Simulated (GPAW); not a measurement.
# Core-hole calculation of the N K edge in wurtzite (GaN)₁₋ₓ(InN)ₓ at x = 0.875

What does the N K edge look like in wurtzite (GaN)₁₋ₓ(InN)ₓ at x = 0.875?

Main program and level: GPAW 26.7.0; X-ray absorption from dipole matrix elements to empty bands, plane-wave PAW PBE.

## Step 1: The starting structure

The cell holds 16 atoms: 1 Ga, 8 N and 7 In. Its edges and angles: a = 7.001 Å, b = 6.063 Å, c = 5.638 Å, α = 90.0°, β = 90.0°, γ = 90.0°. 16-atom wurtzite cell, 7 of 8 Ga sites taken by In at random, lattice constants typed for the ends and interpolated (Vegard).

Coordinates:

```xyz
16
Lattice="7.0010 0.0000 0.0000 0.0000 6.0630 0.0000 0.0000 0.0000 5.6383" Properties=species:S:1:pos:R:3 pbc="T T T"
Ga    6.9984    6.0495    0.0082
N     6.9954    2.0265    0.6875
In    0.0093    2.0162    2.8160
N     6.9733    0.0070    3.5156
In    1.7650    3.0131    5.6272
N     1.7471    5.0541    0.6717
In    1.7758    5.0545    2.8040
N     1.7501    3.0262    3.5056
In    3.4782    0.0136    5.6375
N     3.5183    2.0285    0.6789
In    3.4929    2.0258    2.8181
N     3.5049    6.0545    3.5004
In    5.2562    3.0178    5.6374
N     5.2479    5.0537    0.6638
In    5.2312    5.0451    2.8162
N     5.2543    3.0153    3.5095
```

## Step 2: Relaxation

Bond lengths around the absorber set the edge shape, so the atoms are relaxed before any spectrum.

The input, relax.py:

```python
import numpy as np
from ase import Atoms
from ase.parallel import parprint, paropen
from gpaw import GPAW, PW, FermiDirac, Mixer, MixerDif, setup_paths
from ase.optimize import BFGS

atoms = Atoms('GaNInNInNInNInNInNInNInN',
    cell=[[7.001, 0, 0],
     [0, 6.063044, 0],
     [0, 0, 5.63825]],
    scaled_positions=[[0.999624, 0.997764, 0.001453],
     [0.999204, 0.334234, 0.121943],
     [0.00133, 0.332547, 0.499438],
     [0.996049, 0.001155, 0.623526],
     [0.252106, 0.496966, 0.998044],
     [0.249545, 0.833592, 0.119125],
     [0.253653, 0.833665, 0.497312],
     [0.249973, 0.499126, 0.621755],
     [0.496809, 0.002251, 0.999859],
     [0.502546, 0.33457, 0.120403],
     [0.498917, 0.334122, 0.499826],
     [0.500632, 0.998587, 0.620831],
     [0.750773, 0.497733, 0.999855],
     [0.749599, 0.83352, 0.117727],
     [0.747212, 0.832107, 0.499477],
     [0.750502, 0.497325, 0.62245]],
    pbc=True)
atoms.calc = GPAW(legacy_gpaw=True, mode=PW(500, force_complex_dtype=True), xc='PBE', setups={},
    kpts={'size': (3, 3, 3), 'gamma': True}, occupations=FermiDirac(0.08),
    charge=0, mixer=Mixer(0.1, 5, 50), maxiter=150,
    convergence={'density': 0.0001, 'eigenstates': 1e-6}, txt='relax.txt')
steps = []
opt = BFGS(atoms, logfile='-')
opt.attach(lambda: steps.append([atoms.get_potential_energy(), float(np.linalg.norm(atoms.get_forces(), axis=1).max())]))
done = opt.run(fmax=0.05, steps=30)
out = dict(done=bool(done), steps=steps, frac=atoms.get_scaled_positions().tolist())
import json
with paropen('out.json', 'w') as f:
    json.dump(out, f)
```

Run with:

```sh
> OMP_NUM_THREADS=1 mpirun -n 4 gpaw python relax.py
```

Numbers of over 12 decimals in the logs are rounded to 6 here.

Log:

```text
Input parameters:
  convergence: {density: 0.0001,
                eigenstates: 1e-06}
  kpts: {gamma: True,
         size: (3, 3, 3)}
  maxiter: 150
  mixer: {backend: pulay,
          beta: 0.1,
          method: separate,
          nmaxold: 5,
          weight: 50}
  mode: {ecut: 500.0,
         force_complex_dtype: True,
         name: pw}
  occupations: {fixmagmom: False,
                name: fermi-dirac,
[...]
Forces in eV/Ang:
[...]
14 In   -0.00798    0.01176    0.00866
 15 N    -0.02430   -0.01388   -0.00145
Step     Time          Energy          fmax
BFGS:    0 02:03:19      -83.666727        1.840485
BFGS:    1 02:03:45      -83.835014        1.580425
BFGS:    2 02:04:27      -84.177956        0.543953
BFGS:    3 02:04:55      -84.209286        0.297274
[...]
BFGS:   12 02:07:42      -84.235200        0.057126
BFGS:   13 02:08:00      -84.235618        0.048376
[key lines of the parts left out:]
Converged after 5 iterations.
Dipole moment: (-0.097015, 7.061411, -6.212122) |e|*Ang
Free energy:    -84.235618
Fermi level: 6.65840
```

It took 5.7 min on 4 MPI ranks of Arm Neoverse V1, shared host; peak memory 0.34 GiB; 23 min of CPU time.

In 13 steps the energy fell by 569 meV (energies extrapolated to zero smearing) and the largest force to 0.048 eV/Å. Atom 2 (N; the text counts from 1, the script from 0) is among those that moved most, by 0.16 Å.

## Step 3: The field without a hole

The ground state comes first: it tells whether the system has a gap, which decides how the excited electron is treated.

The input, scf.py:

```python
import numpy as np
from ase import Atoms
from ase.parallel import parprint, paropen
from gpaw import GPAW, PW, FermiDirac, Mixer, MixerDif, setup_paths
from gpaw.test import gen
setup_paths.insert(0, '.')
gen('N', name='nch1s', xcname='PBE', corehole=(1, 0, 0), write_xml=True)
from gpaw.mpi import world
world.barrier()

atoms = Atoms('GaNInNInNInNInNInNInNInN',
    cell=[[7.001, 0, 0],
     [0, 6.063044, 0],
     [0, 0, 5.63825]],
    scaled_positions=[[0.9997284, 0.9990215, 0.9995396],
     [0.0003067, 0.3090445, 0.1161327],
     [0.0002103, 0.3249631, 0.4995265],
     [0.9998556, 0.9993281, 0.6479661],
     [0.2440209, 0.5002929, 0.9998946],
     [0.233949, 0.842305, 0.1143862],
     [0.2441918, 0.836172, 0.4996345],
     [0.2475558, 0.5010083, 0.6175916],
     [0.4996079, 0.9998451, 0.000739],
     [0.5002475, 0.3389212, 0.117217],
     [0.5001167, 0.3349792, 0.5002053],
     [0.4997168, 0.9984983, 0.6173629],
     [0.7565344, 0.5002241, 0.9998697],
     [0.7653077, 0.8425198, 0.1143195],
     [0.7549445, 0.8362435, 0.499604],
     [0.7526519, 0.5009678, 0.6175755]],
    pbc=True)
atoms.calc = calc = GPAW(legacy_gpaw=True, mode=PW(500, force_complex_dtype=True), xc='PBE', setups={1: 'nch1s'},
    kpts={'size': (3, 4, 4), 'gamma': True}, occupations=FermiDirac(0.05),
    charge=0, mixer=Mixer(0.1, 5, 50), maxiter=150,
    convergence={'density': 0.0001, 'eigenstates': 1e-6}, txt='scf.txt')
energy = atoms.get_potential_energy() + calc.get_reference_energy()
ef = calc.get_fermi_level()
out = dict(energy=energy, fermi=ef, forces=atoms.get_forces().tolist())
parprint(f'all-electron energy {energy:.4f} eV, Fermi level {ef:.4f} eV')
ev = np.array([[calc.get_eigenvalues(k, s) for k in range(len(calc.get_ibz_k_points()))] for s in range(calc.get_number_of_spins())])
out['homo'], out['lumo'], out['counts'] = ev[ev < ef].max(), ev[ev > ef].min(), sorted(set((ev < ef).sum((0, 2)).tolist()))
out['filled'] = (ev[:, 0] < ef).sum(1).tolist()
import json
with paropen('out.json', 'w') as f:
    json.dump(out, f)
```

Run with:

```sh
> OMP_NUM_THREADS=1 mpirun -n 4 gpaw python scf.py
```

Log:

```text
Input parameters:
  convergence: {density: 0.0001,
                eigenstates: 1e-06}
  kpts: {gamma: True,
         size: (3, 4, 4)}
  maxiter: 150
  mixer: {backend: pulay,
          beta: 0.1,
          method: separate,
          nmaxold: 5,
          weight: 50}
  mode: {ecut: 500.0,
         force_complex_dtype: True,
         name: pw}
  occupations: {fixmagmom: False,
                name: fermi-dirac,
                width: 0.05}
  setups: {1: nch1s}
  xc: PBE

Initialize ...

[... PAW data sets ...]

Reference energy: -1184566.381277  # eV

Spin-paired calculation

[... convergence settings ...]
Symmetries present (total): 1
  [... symmetry matrices ...]

48 k-points: 3 x 4 x 4 Monkhorst-Pack grid + [0.000000,1/8,1/8]
26 k-points in the irreducible part of the Brillouin zone
       k-points in crystal coordinates                weights
   0:     0.00000000    0.00000000    0.00000000          1/48
   1:     0.00000000    0.00000000    0.25000000          2/48
   2:     0.00000000    0.00000000    0.50000000          1/48
   3:     0.00000000    0.25000000   -0.25000000          2/48
   4:     0.00000000    0.25000000    0.00000000          2/48
   5:     0.00000000    0.25000000    0.25000000          2/48
   6:     0.00000000    0.25000000    0.50000000          2/48
   7:     0.00000000    0.50000000    0.00000000          1/48
   8:     0.00000000    0.50000000    0.25000000          2/48
   9:     0.00000000    0.50000000    0.50000000          1/48
          ...
  25:     0.33333333    0.50000000    0.50000000          2/48

Wave functions: Plane wave expansion
  Cutoff energy: 500.000 eV
  Number of coefficients (min, max): 6044, 6122
  Pulay-stress correction: 0.000000 eV/Ang^3 (de/decut=0.000000)
  Using FFTW library
  Wavefunction extrapolation:
    Improved wavefunction reuse through dual PAW basis

Occupation numbers: Fermi-Dirac:
  width: 0.0500  # eV

Eigensolver
   Davidson(niter=2)

Densities:
  Coarse grid: 40*32*30 grid
  Fine grid: 80*64*60 grid
  Total Charge: 0.000000

Density mixing:
  Method: separate
  Backend: pulay
  Linear mixing parameter: 0.1
  old densities: 5
  Width of damping distribution: 1.1
  Damping of long wavelength oscillations: 50

[... Hamiltonian set-up ...]
Number of atoms: 16
Number of atomic orbitals: 99
Number of bands in calculation: 85
Number of valence electrons: 134
Bands to converge: occupied

... initialized

Initializing position-dependent things.

Density initialized from atomic densities
Creating initial wave functions:
  85 bands from LCAO basis set

     .----------------Ga
    /|                |
   / | In       In    N
  /  |       N        |
 *   |  In       In   |
 |   | N        N     |
 |In |     In         |
 |   .--N----In--N----.
 |  /                /
 |N/       N        /
 |/                /
 *----------------*

Atomic positions and initial magnetic moments

Positions:
   0 Ga     6.999099    6.057111    5.635654    ( 0.0000,  0.0000,  0.0000)
   1 N      0.002147    1.873750    0.654785    ( 0.0000,  0.0000,  0.0000)
   2 In     0.001472    1.970266    2.816455    ( 0.0000,  0.0000,  0.0000)
   3 N      6.999989    6.058970    3.653395    ( 0.0000,  0.0000,  0.0000)
   4 In     1.708390    3.033298    5.637656    ( 0.0000,  0.0000,  0.0000)
   5 N      1.637877    5.106932    0.644938    ( 0.0000,  0.0000,  0.0000)
   6 In     1.709587    5.069748    2.817064    ( 0.0000,  0.0000,  0.0000)
[...]
13 N      5.357919    5.108235    0.644562    ( 0.0000,  0.0000,  0.0000)
  14 In     5.285366    5.070181    2.816892    ( 0.0000,  0.0000,  0.0000)
  15 N      5.269316    3.037390    3.482045    ( 0.0000,  0.0000,  0.0000)

Unit cell:
           periodic     x           y           z      points  spacing
  1. axis:    yes    7.001000    0.000000    0.000000    40     0.1750
  2. axis:    yes    0.000000    6.063044    0.000000    32     0.1895
  3. axis:    yes    0.000000    0.000000    5.638250    30     0.1879

  Lengths:   7.001000   6.063044   5.638250
  Angles:   90.000000  90.000000  90.000000

Effective grid spacing dv^(1/3) = 0.1840

iter:   1   -98.911057
iter:   2   -91.057887   -1.05  -0.85
iter:   3   -84.442775   -0.68  -0.98
iter:   4   -84.342592   -1.72  -1.39
iter:   5   -84.256354   -2.78  -1.74
iter:   6   -84.253593   -3.96  -2.64
iter:   7   -84.253869c  -4.17  -2.70
iter:   8   -84.254515c  -4.99  -2.91
iter:   9   -84.254446c  -5.31  -3.11
iter:  10   -84.254523c  -5.76  -3.28
iter:  11   -84.254520c  -5.79  -3.48
iter:  12   -84.254506c  -6.34c -3.79
iter:  13   -84.254498c  -6.56c -4.18c

Converged after 13 iterations.

Dipole moment: (-0.097706, 7.060699, -6.210475) |e|*Ang

Energy contributions relative to reference atoms: (reference = -1184566.381277)

Kinetic:       +203.968957
Potential:     -177.560338
External:        +0.000000
XC:            -110.782801
Entropy (-ST):   -0.005946
Local:           +0.122656
SIC:             +0.000000
--------------------------
Free energy:    -84.257471
Extrapolated:   -84.254498

Showing only first 2 kpts
 Kpt  Band  Eigenvalues  Occupancy
  0    65      6.53064    1.71716
  0    66      6.57164    1.45561
  0    67      6.58772    1.31943
  0    68      9.38228    0.00000

  1    65      6.43181    1.95538
  1    66      6.45149    1.93456
  1    67      7.93373    0.00000
  1    68      9.37301    0.00000

Fermi level: 6.62082

No gap
No difference between direct/indirect transitions

Forces in eV/Ang:
  0 Ga   -0.00085   -0.00754    0.00592
  1 N    -0.00775    0.01129   -0.01872
  2 In   -0.01062   -0.00421    0.01180
  3 N    -0.02043    0.00676   -0.00960
  4 In    0.00931   -0.00655   -0.00094
  5 N     0.01433    0.01241    0.00009
  6 In    0.04716    0.01640    0.00132
[...]
13 N     0.00096    0.00047   -0.00023
 14 In   -0.01078    0.01594    0.00602
 15 N    -0.02321   -0.01616   -0.00659
Scalar-relativistic atomic PBE calculation for N (Nitrogen, Z=7)
Core hole in 1s state (1s occupation: 2.0)
300 radial gridpoints.
|------------------------------------------------|
|------------------------------------------------|
[... the atom generator's iteration count ...]

Energy contributions:
-------------------------
Kinetic:      +54.339986
XC:            -6.566540
Potential:   -102.225710
-------------------------
Total:        -54.452265

state      eigenvalue         ekin         rmax
-----------------------------------------------
1s^2.0 :   -14.137683    22.057244        0.148
2s^2.0 :    -0.682897     2.376541        1.013
2p^3.0 :    -0.260504     1.824138        0.974
-----------------------------------------------
(units: Bohr and Hartree)

Generating PAW setup
Kinetic energy of the core from tauc = 44.141722
Cutoffs:
rc(s)=1.140
rc(p)=1.000
rc(d)=1.090
rc(vbar)=1.120
rc(comp)=1.090
rc(nct)=1.140

Kinetic energy of the core states: 44.114489
Charge: 0.0
Core electrons: 2.0
Valence electrons: 5.0
Pseudo-core charge: 0.012446
Shape function alpha=8.417
Pseudo-electron charge 5.019651
state    eigenvalue         norm
--------------------------------
2s(2) :    -0.682897     1.073459
*s    :     0.317103
2p(3) :    -0.260504     0.953429
*p    :     0.739496
*d    :     0.000000
--------------------------------

Diagonalizing with gridspacing h=0.050

state   all-electron     PAW
-------------------------------
2s:      -0.682897    -0.683965
2p:      -0.260504    -0.262602
*d:                    0.047814
*f:                    0.075943
-------------------------------
all-electron energy -1184650.6358 eV, Fermi level 6.6208 eV
```

Elapsed: 88 s, on 4 MPI ranks; peak memory 0.4 GiB; 5.8 min of CPU time.

The mesh shows no gap, so the system is treated as a metal and the core electron is put at the Fermi level (neutral cell).

## Step 4: Reference energy of the cell

The photon energy needs a difference of total energies, so the cell and mesh of the coming hole run are first run without a hole.

Changes to scf.py since step 3:

```diff
@@ -32,3 +32,3 @@
 atoms.calc = calc = GPAW(legacy_gpaw=True, mode=PW(500, force_complex_dtype=True), xc='PBE', setups={1: 'nch1s'},
-    kpts={'size': (3, 4, 4), 'gamma': True}, occupations=FermiDirac(0.05),
+    kpts={'size': (3, 3, 3), 'gamma': True}, occupations=FermiDirac(0.1),
     charge=0, mixer=Mixer(0.1, 5, 50), maxiter=150,
```

Log:

```text
Input parameters:
  convergence: {density: 0.0001,
                eigenstates: 1e-06}
  kpts: {gamma: True,
         size: (3, 3, 3)}
  maxiter: 150
  mixer: {backend: pulay,
          beta: 0.1,
          method: separate,
          nmaxold: 5,
          weight: 50}
  mode: {ecut: 500.0,
         force_complex_dtype: True,
         name: pw}
  occupations: {fixmagmom: False,
                name: fermi-dirac,
[...]
2s(2) :    -0.682897     1.073459
*s    :     0.317103
2p(3) :    -0.260504     0.953429
*p    :     0.739496
*d    :     0.000000
--------------------------------

Diagonalizing with gridspacing h=0.050

state   all-electron     PAW
-------------------------------
2s:      -0.682897    -0.683965
2p:      -0.260504    -0.262602
*d:                    0.047814
*f:                    0.075943
-------------------------------
all-electron energy -1184650.6088 eV, Fermi level 6.7044 eV
[key lines of the parts left out:]
Converged after 13 iterations.
Dipole moment: (-0.097701, 7.061086, -6.210002) |e|*Ang
Free energy:    -84.240369
Fermi level: 6.70437
```

Elapsed: 53 s, on 4 MPI ranks; peak memory 0.36 GiB; 3.5 min of CPU time.

Reference energy: -1184650.609 eV with the cores included.

[end of part 1 of 3]

[Banner, clock and machine lines of the logs are left out without a mark of their own.]

[Logs are printed without paths, hosts, clocks, repeated set-up lines and the standing remarks that a program may print on its own settings, such as how far it seeks lower states.]

[Hosts, paths, dates, database ids (printed as entryN), source tags and the programs' standing remarks are cut or masked in the printed files.]

[Lists of maxima count a maximum above −3 eV only where it reaches 4 % of the highest in the window and stands out from its surroundings by 2 % of it (1.5 % where it reaches 55 %); shoulders and weaker maxima are passed over, and of the rest the first, up to two pre-edge ones and the few strongest are named.]
